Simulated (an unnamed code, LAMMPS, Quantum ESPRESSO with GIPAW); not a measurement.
# 29Si and 19F NMR of a model of amorphous fluorine-doped silica, part 3 of 3

LAMMPS, the unnamed code and Quantum ESPRESSO with GIPAW; PBE.

So far. Step 3 (Electric field gradients): Electrostatic potential energy in the ac plane at fractional y = 0.646, with atoms of Si and F and O within 0.2 Å of it. With pseudopotentials it is smooth inside the atoms' cores, unlike the true potential.

## Step 5: Shieldings

Level of this step: DFT, PBE, plane-wave PAW (pslibrary 1.0.0 recipes), scalar-relativistic, GIPAW shieldings (Quantum ESPRESSO with GIPAW).

A weak, long-wave magnetic field induces currents, and the field that they make at each nucleus is its shielding.

nmr.in reads:

```
&inputgipaw
  job = 'nmr'
  prefix = 'x'
  tmp_dir = './tmp/'
  restart_mode = 'from_scratch'
  verbosity = 'low'
  q_gipaw = 0.01
  spline_ps = .true.
  conv_threshold = 1.0d-12
  use_nmr_macroscopic_shape = .false.
  pawproj(1) = .true.
  pawproj(2) = .true.
  pawproj(3) = .true.
/
```

Command:

```console
> mpirun -np 4 gipaw.x -in nmr.in > nmr.out
```

What it wrote:

```text
[banner, memory and clock lines left out]
[a note of our patched build left out]

     Parallelizing q-star over 1 images

     IMPORTANT: XC functional enforced from input :
     Exchange-correlation= PBE
                           (   1   4   3   4   0   0   0)
     Any further DFT definition will be discarded
     Please, verify this is what you really want

     Check: negative core charge=   -0.000003
[...]
alpha_pv=     44.5012 eV

     spline_ps is .false., expect some extrapolation errors

     q-space interpolation up to    60.00 Rydberg

     GIPAW job: nmr
     NMR macroscopic correction: no
[...]
Computing the magnetic susceptibility     isolve=0    ethr=  0.1000E-11
     Starting from scratch
     k-point #    1 of     1      pool #  1

     End of magnetic susceptibility calculation

     f-sum rule (1st term):
          -237.7319          0.0653          0.0465
             0.0650       -237.7028          0.0301
             0.0466          0.0308       -237.7701

     f-sum rule (2nd term):
            -6.3242         -0.0046         -0.0085
            -0.0047         -6.3293          0.0006
            -0.0085          0.0006         -6.3219

     f-sum rule (should be  -244.0811):
          -244.0561          0.0607          0.0381
             0.0603       -244.0321          0.0307
             0.0381          0.0313       -244.0920

[... susceptibilities left out ...]
     Contributions to the NMR chemical shifts: -------------------------------

     Macroscopic shape contribution in ppm:                    0.00
             0.0000          0.0000          0.0000
             0.0000          0.0000          0.0000
             0.0000          0.0000          0.0000

     Core contribution in ppm:

     Atom  1  Si  pos: (  0.326063  1.027769 -0.000166)  core sigma:         837.79
     Atom  2  Si  pos: (  0.394452  0.220837  0.937543)  core sigma:         837.79
     Atom  3  Si  pos: (  0.825996  1.010014  0.283968)  core sigma:         837.79
     Atom  4  Si  pos: (  0.901567  0.471685  0.218529)  core sigma:         837.79
     Atom  5  Si  pos: ( -0.018194  0.221989  0.435786)  core sigma:         837.79
[...]
Atom 15  Si  pos: (  0.338028  0.304067  0.404630)  core sigma:         837.79
     Atom 16  F   pos: (  0.233611  0.304361  0.979979)  core sigma:         306.42
     Atom 17  F   pos: (  0.395218  0.350581  0.233044)  core sigma:         306.42
     Atom 18  F   pos: (  0.579558  0.731759  0.105083)  core sigma:         306.42
     Atom 19  F   pos: (  0.073037  0.523337  0.155294)  core sigma:         306.42
     Atom 20  O   pos: (  0.135710  0.704178  0.456287)  core sigma:         271.07
     Atom 21  O   pos: (  0.414090  1.037617  0.616106)  core sigma:         271.07
     Atom 22  O   pos: (  0.391492  0.935239  0.909934)  core sigma:         271.07
     Atom 23  O   pos: (  0.138623  1.038070 -0.025701)  core sigma:         271.07
     Atom 24  O   pos: (  0.858283  0.637138  0.303542)  core sigma:         271.07
[...]
Atom 47  O   pos: (  0.963911  0.170091  0.611049)  core sigma:         271.07

     Bare contribution in ppm:

     Atom  1  Si  pos: (  0.326063  1.027769 -0.000166)  bare sigma:         -24.99
[...]
Atom  2  Si  pos: (  0.394452  0.220837  0.937543)  bare sigma:         -25.22
[...]
Atom  3  Si  pos: (  0.825996  1.010014  0.283968)  bare sigma:         -25.00
[...]
Atom  4  Si  pos: (  0.901567  0.471685  0.218529)  bare sigma:         -25.19
[...]
Atom  5  Si  pos: ( -0.018194  0.221989  0.435786)  bare sigma:         -25.07
[...]
Atom 15  Si  pos: (  0.338028  0.304067  0.404630)  bare sigma:         -24.95
[...]
Atom 16  F   pos: (  0.233611  0.304361  0.979979)  bare sigma:          94.65
[...]
Atom 23  O   pos: (  0.138623  1.038070 -0.025701)  Total sigma:         221.38
[...]
O      23    anisotropy:     99.44    eta:    0.0464
[...]
Atom 24  O   pos: (  0.858283  0.637138  0.303542)  Total sigma:         206.80
[...]
O      24    anisotropy:     65.17    eta:    0.3618
[...]
Atom 25  O   pos: (  0.366886  0.943140  0.166192)  Total sigma:         219.09
[...]
O      25    anisotropy:     77.14    eta:    0.1340
[...]
Atom 26  O   pos: (  0.635614  0.851010  0.735119)  Total sigma:         211.01
[...]
O      26    anisotropy:     88.22    eta:    0.0756
[...]
Atom 27  O   pos: (  0.884009  0.044321  0.331448)  Total sigma:         218.22
[...]
O      27    anisotropy:     90.18    eta:    0.0159
[...]
Atom 28  O   pos: (  0.877852  0.697005  0.614157)  Total sigma:         217.91
[...]
O      28    anisotropy:     98.12    eta:    0.0625
[...]
Atom 29  O   pos: (  0.330312  0.464840  0.509551)  Total sigma:         221.86
[...]
O      29    anisotropy:     88.99    eta:    0.0273
[...]
Atom 30  O   pos: (  0.467156  0.178047  0.468891)  Total sigma:         217.18
[...]
O      30    anisotropy:     75.29    eta:    0.2635
[...]
Atom 31  O   pos: (  0.949054  0.912146  0.394534)  Total sigma:         203.49
[...]
O      31    anisotropy:     78.29    eta:    0.2162
[...]
Atom 32  O   pos: (  0.861523  0.996221  0.097510)  Total sigma:         216.22
[...]
O      32    anisotropy:     98.74    eta:    0.0988
[...]
Atom 33  O   pos: (  0.375392  0.155594  0.758467)  Total sigma:         198.72
[...]
O      33    anisotropy:     71.02    eta:    0.2318
[...]
Atom 34  O   pos: (  0.777381  0.430289  0.082573)  Total sigma:         225.85
[...]
O      34    anisotropy:     90.77    eta:    0.0927
[...]
Atom 35  O   pos: (  0.353753  0.733193  0.673745)  Total sigma:         212.47
[...]
O      35    anisotropy:     77.02    eta:    0.0792
[...]
Atom 36  O   pos: (  0.423625  0.068806  1.050668)  Total sigma:         205.85
[...]
O      36    anisotropy:     67.53    eta:    0.1871
[...]
Atom 37  O   pos: (  0.646181  0.949266  0.312870)  Total sigma:         215.07
[...]
O      37    anisotropy:     80.43    eta:    0.1606
[...]
Atom 38  O   pos: (  0.877888  1.133299  0.865732)  Total sigma:         222.05
[...]
O      38    anisotropy:     97.97    eta:    0.0892
[...]
Atom 39  O   pos: ( -0.094861  0.384931  0.373643)  Total sigma:         210.98
[...]
O      39    anisotropy:     89.58    eta:    0.1379
[...]
Atom 40  O   pos: (  0.899295  0.824492  0.898639)  Total sigma:         215.38
[...]
O      40    anisotropy:     83.20    eta:    0.0618
[...]
Atom 41  O   pos: (  0.168392  0.217505  0.392988)  Total sigma:         218.01
[...]
O      41    anisotropy:     88.70    eta:    0.0346
[...]
Atom 42  O   pos: (  0.675037  0.090612  0.688705)  Total sigma:         210.57
[...]
O      42    anisotropy:     86.77    eta:    0.1306
[...]
Atom 43  O   pos: (  0.834396  0.284688  0.872747)  Total sigma:         211.90
[...]
O      43    anisotropy:     82.73    eta:    0.0586
[...]
Atom 44  O   pos: (  0.438592  0.724164  0.375364)  Total sigma:         221.04
[...]
O      44    anisotropy:     92.00    eta:    0.0381
[...]
Atom 45  O   pos: (  0.720922  0.572958  0.851008)  Total sigma:         220.74
[...]
O      45    anisotropy:     96.64    eta:    0.0069
[...]
Atom 46  O   pos: (  0.535359  0.346377  0.949686)  Total sigma:         224.50
[...]
O      46    anisotropy:     87.55    eta:    0.0269
[...]
Atom 47  O   pos: (  0.963911  0.170091  0.611049)  Total sigma:         217.22
[...]
O      47    anisotropy:     88.84    eta:    0.0777
[...]
```

This build of gipaw.x prints that it isn't audited and that its numbers are no references by themselves.

The f-sum rule, a check on cutoff and mesh, is missed by at most 0.049 electrons on its diagonal, or 0.001 an atom. Its off-diagonal terms don't vanish on a single k-point.

## Step 6: NMR parameters atom by atom

To read the numbers as a spectroscopist would, each atom is sorted by its first and second neighbours.

Reference lines, from the same functional and files: 17O: δ = (263.5 − σ) / 1.182, zero at liquid water, fitted to 7 measured sites in Al2O3, Li2SO4·H2O, MgO, Na2Si2O5 and SiO2, with a scatter of 5.0 ppm (standard error over the points kept). Those crystals were relaxed in atoms and cell by the unnamed code on the PAW set used for this model (soft_1). The σ that goes into the line is σ_iso plus the shape term of a spherical sample, 6.4 ppm here. No line is used for 19F: its fit to 4 measured sites scatters by 11 ppm, over our bar.

The shieldings hold no macroscopic shape term. Neighbours count within bond cut-offs, each next neighbour once, also across a shared edge; Qn counts bridges to any network cation, and angles are those at anions between two network cations; modifiers count anions within a fixed reach (Li 2.6, Na and Ca 3.0, Sr 3.2, Ba 3.4, K 3.45 Å to O), and bonds to H stay out of an anion's mean; (×n) marks like atoms. Qn is a tetrahedron with n bridging anions; a number in brackets is a coordination number. C_Q is for 17O.

| atom | surroundings | further | mean bond (Å) | bridge angle (°) | σ_iso (ppm) | span (ppm) | δ_iso (ppm) | C_Q (MHz) | η_Q |
| --- | --- | --- | --- | --- | --- | --- | --- | --- | --- |
| Si1 | Q4 | O4; next 4 Si | 1.626 | 150 | 438.6 | 16.2 | - | - | - |
| Si2 | Q3 | FO3; next 3 Si | 1.615 | 141 | 427.6 | 26.4 | - | - | - |
| Si3 | Q4 | O4; next 4 Si | 1.627 | 147 | 436.6 | 6.6 | - | - | - |
| Si4 | Q3 | FO3; next 3 Si | 1.612 | 142 | 427.9 | 29.6 | - | - | - |
| Si5 | Q4 | O4; next 4 Si | 1.624 | 147 | 437.1 | 13.0 | - | - | - |
| Si6 | Q4 | O4; next 4 Si | 1.628 | 151 | 440.2 | 22.3 | - | - | - |
| Si7 | Q4 | O4; next 4 Si | 1.626 | 154 | 444.7 | 7.7 | - | - | - |
| Si8 | Q4 | O4; next 4 Si | 1.622 | 163 | 450.5 | 6.4 | - | - | - |
| Si9 | Q4 | O4; next 4 Si | 1.630 | 143 | 429.7 | 33.4 | - | - | - |
| Si10 | Q4 | O4; next 4 Si | 1.631 | 144 | 433.3 | 14.0 | - | - | - |
| Si11 | Q4 | O4; next 4 Si | 1.624 | 159 | 446.4 | 26.2 | - | - | - |
| Si12 | Q3 | FO3; next 3 Si | 1.615 | 146 | 433.3 | 18.4 | - | - | - |
| Si13 | Q4 | O4; next 4 Si | 1.624 | 154 | 444.9 | 10.9 | - | - | - |
| Si14 | Q4 | O4; next 4 Si | 1.627 | 146 | 433.1 | 15.4 | - | - | - |
| Si15 | Q3 | FO3; next 3 Si | 1.620 | 143 | 429.2 | 16.8 | - | - | - |
| F16 | non-bridging Si-F | - | 1.585 | - | 304.9 | - | - | - | - |
| F17 | non-bridging Si-F | - | 1.590 | - | 296.1 | - | - | - | - |
| F18 | non-bridging Si-F | - | 1.595 | - | 292.5 | - | - | - | - |
| F19 | non-bridging Si-F | - | 1.598 | - | 293.1 | - | - | - | - |
| O20 | bridging Si-O-Si | - | 1.619 | 165 | 215.4 | - | 35.2 | -6.76 | 0.04 |
| O21 | bridging Si-O-Si | - | 1.642 | 130 | 203.1 | - | 45.6 | -5.86 | 0.42 |
| O22 | bridging Si-O-Si | - | 1.624 | 159 | 209.6 | - | 40.1 | -6.67 | 0.04 |
| O23 | bridging Si-O-Si | - | 1.615 | 173 | 221.4 | - | 30.2 | -6.84 | 0.05 |
| O24 | bridging Si-O-Si | - | 1.633 | 128 | 206.8 | - | 42.5 | -5.45 | 0.45 |
| O25 | bridging Si-O-Si | - | 1.626 | 138 | 219.1 | - | 32.1 | -6.02 | 0.31 |
| O26 | bridging Si-O-Si | - | 1.626 | 151 | 211.0 | - | 39.0 | -6.45 | 0.13 |
| O27 | bridging Si-O-Si | - | 1.619 | 150 | 218.2 | - | 32.9 | -6.38 | 0.10 |
| O28 | bridging Si-O-Si | - | 1.624 | 158 | 217.9 | - | 33.1 | -6.71 | 0.06 |
| O29 | bridging Si-O-Si | - | 1.636 | 145 | 221.9 | - | 29.8 | -6.58 | 0.19 |
| O30 | bridging Si-O-Si | - | 1.629 | 136 | 217.2 | - | 33.8 | -6.13 | 0.21 |
| O31 | bridging Si-O-Si | - | 1.633 | 131 | 203.5 | - | 45.3 | -5.61 | 0.32 |
| O32 | bridging Si-O-Si | - | 1.621 | 163 | 216.2 | - | 34.6 | -6.75 | 0.06 |
| O33 | bridging Si-O-Si | - | 1.632 | 135 | 198.7 | - | 49.4 | -5.58 | 0.36 |
| O34 | bridging Si-O-Si | - | 1.615 | 153 | 225.9 | - | 26.4 | -6.57 | 0.10 |
| O35 | bridging Si-O-Si | - | 1.632 | 135 | 212.5 | - | 37.7 | -6.05 | 0.31 |
| O36 | bridging Si-O-Si | - | 1.636 | 131 | 205.9 | - | 43.3 | -5.71 | 0.31 |
| O37 | bridging Si-O-Si | - | 1.631 | 144 | 215.1 | - | 35.5 | -6.38 | 0.15 |
| O38 | bridging Si-O-Si | - | 1.620 | 174 | 222.0 | - | 29.6 | -6.99 | 0.03 |
| O39 | bridging Si-O-Si | - | 1.620 | 145 | 211.0 | - | 39.0 | -6.02 | 0.22 |
| O40 | bridging Si-O-Si | - | 1.628 | 143 | 215.4 | - | 35.3 | -6.25 | 0.17 |
| O41 | bridging Si-O-Si | - | 1.627 | 147 | 218.0 | - | 33.1 | -6.41 | 0.17 |
| O42 | bridging Si-O-Si | - | 1.623 | 170 | 210.6 | - | 39.4 | -6.70 | 0.06 |
| O43 | bridging Si-O-Si | - | 1.626 | 145 | 211.9 | - | 38.2 | -6.29 | 0.16 |
| O44 | bridging Si-O-Si | - | 1.619 | 158 | 221.0 | - | 30.5 | -6.66 | 0.07 |
| O45 | bridging Si-O-Si | - | 1.619 | 162 | 220.7 | - | 30.7 | -6.80 | 0.11 |
| O46 | bridging Si-O-Si | - | 1.617 | 158 | 224.5 | - | 27.6 | -6.72 | 0.10 |
| O47 | bridging Si-O-Si | - | 1.625 | 146 | 217.2 | - | 33.7 | -6.37 | 0.11 |

Gathered by surroundings (P_Q = |C_Q| (1 + η²/3)^½):

| nucleus | surroundings | atoms | scale | mean (ppm) | range (ppm) | mean P_Q (MHz) |
| --- | --- | --- | --- | --- | --- | --- |
| 29Si | Q3 | 4 | σ_iso | 429.5 | 427.6 to 433.3 | - |
| 29Si | Q4 | 11 | σ_iso | 439.5 | 429.7 to 450.5 | - |
| 19F | non-bridging Si-F | 4 | σ_iso | 296.6 | 292.5 to 304.9 | - |
| 17O | bridging Si-O-Si | 28 | δ_iso | 35.9 | 26.4 to 49.4 | 6.39 |

Simulated spectrum: 17O fast MAS, 20 T (115.5 MHz), central transition to second order, lines broadened by 8 ppm; rigid lattice, with dipolar and J couplings and satellite transitions left out.

δ (ppm), intensity and a bar:
```
     82.3       0.00 
     78.2       0.00 
     74.1       0.00 
     70.0       0.00 
     65.9       0.00 
     61.8       0.01 
     57.8       0.01 
     53.7       0.01 
     49.6       0.03 #
     45.5       0.07 ##
     41.4       0.16 #####
     37.4       0.29 #########
     33.3       0.49 ###############
     29.2       0.75 ######################
     25.1       0.96 #############################
     22.4       1.00 ##############################
     21.0       0.99 ##############################
     16.9       0.90 ###########################
     12.9       0.81 ########################
      8.8       0.73 ######################
      4.7       0.59 ##################
      0.6       0.43 #############
     -3.5       0.28 #########
     -7.5       0.15 #####
    -11.6       0.08 ##
    -15.7       0.05 ##
    -19.8       0.03 #
    -23.9       0.02 
    -28.0       0.01 
    -32.0       0.00 
    -36.1       0.00 
    -40.2       0.00 
    -44.3       0.00 
    -48.4       0.00 
    -52.4       0.00 
    -56.5       0.00 
    -60.3       0.00
```

Well-separated maxima, weaker and overlapping ones left out (ppm: height): 22.4: 1.00.

## Step 7: Result

One setting is changed on the same model to see how far the values hang on it.

Mean and r.m.s. change of σ_iso (ppm) by element against the run above.

| run | Si mean | Si r.m.s. | F mean | F r.m.s. | O mean | O r.m.s. |
| --- | --- | --- | --- | --- | --- | --- |
| GIPAW's own projectors | +0.5 | 0.5 | -0.7 | 0.7 | -2.4 | 2.4 |

## Step 8: Summary of results

| Quantity | Value |
| --- | --- |
| non-bridging anions per network cation | 0.27 |
| 29Si in Q3 | 4 atoms, mean σ_iso 429.5 ppm |
| 29Si in Q4 | 11 atoms, mean σ_iso 439.5 ppm |
| 19F, non-bridging Si-F | 4 atoms, mean σ_iso 296.6 ppm |
| 17O, bridging Si-O-Si | 28 atoms, mean δ_iso 35.9 ppm, mean P_Q 6.39 MHz |

**Reading.** The 47 atoms fall into 4 classes of surroundings; 29Si covers σ_iso 427.6 to 450.5 ppm over Q3 and Q4. The mean 29Si shift (read from the shieldings) (their first shells also differ in F and O) falls with the number of bridging anions, by 10 ppm per bridge from Q3 to Q4, the order on which Qn assignments rest. Over the 11 sites of class Q4, σ_iso rises with the mean bridging angle, by 0.99 ppm for each degree (correlation +0.98). The cell grew by 6.9 % in volume. With GIPAW's own projectors the shieldings of O move most, by 2.4 ppm r.m.s. Not shown: 1 further run without a result: gipaw.x (a field wave vector far too short) reached its time limit. The shares of structural units belong to this one small cell, cooled at 10 K/ps, and are not those of a real glass. In tests on four oxide crystals this set-up gave field gradients 4 to 9 % above those of a second PAW code at oxygen, and 6 % below at Al in corundum. The response used a single k-point, (¼, ¼, ¼). In tests on three oxide cells of about 25 atoms that left errors of 1 to 3.5 ppm on Si and Al, under 1 ppm on B, Li and H and 5 to 12 ppm on O (r.m.s., against a shifted 2×2×2 mesh); other nuclei were not tested. Spans missed by up to 10 ppm on Si and Al and by tens of ppm on O, so none are given for anions.

[Banner, clock, file and message-heading lines were taken out of the pw.x and gipaw.x logs.]

[Logs are printed without paths, hosts, clocks, repeated set-up lines and the standing remarks that a program may print on its own settings, such as how far it seeks lower states.]

[Hosts, paths, dates, database ids (printed as entryN), source tags and the programs' standing remarks are cut or masked in the printed files.]

[Where a shifted k mesh is named, it is that of the shielding runs; field gradients and relaxations by the unnamed code can have run on the unshifted mesh.]

[This study's Quantum ESPRESSO runs used a patched development version (8.0dev).]
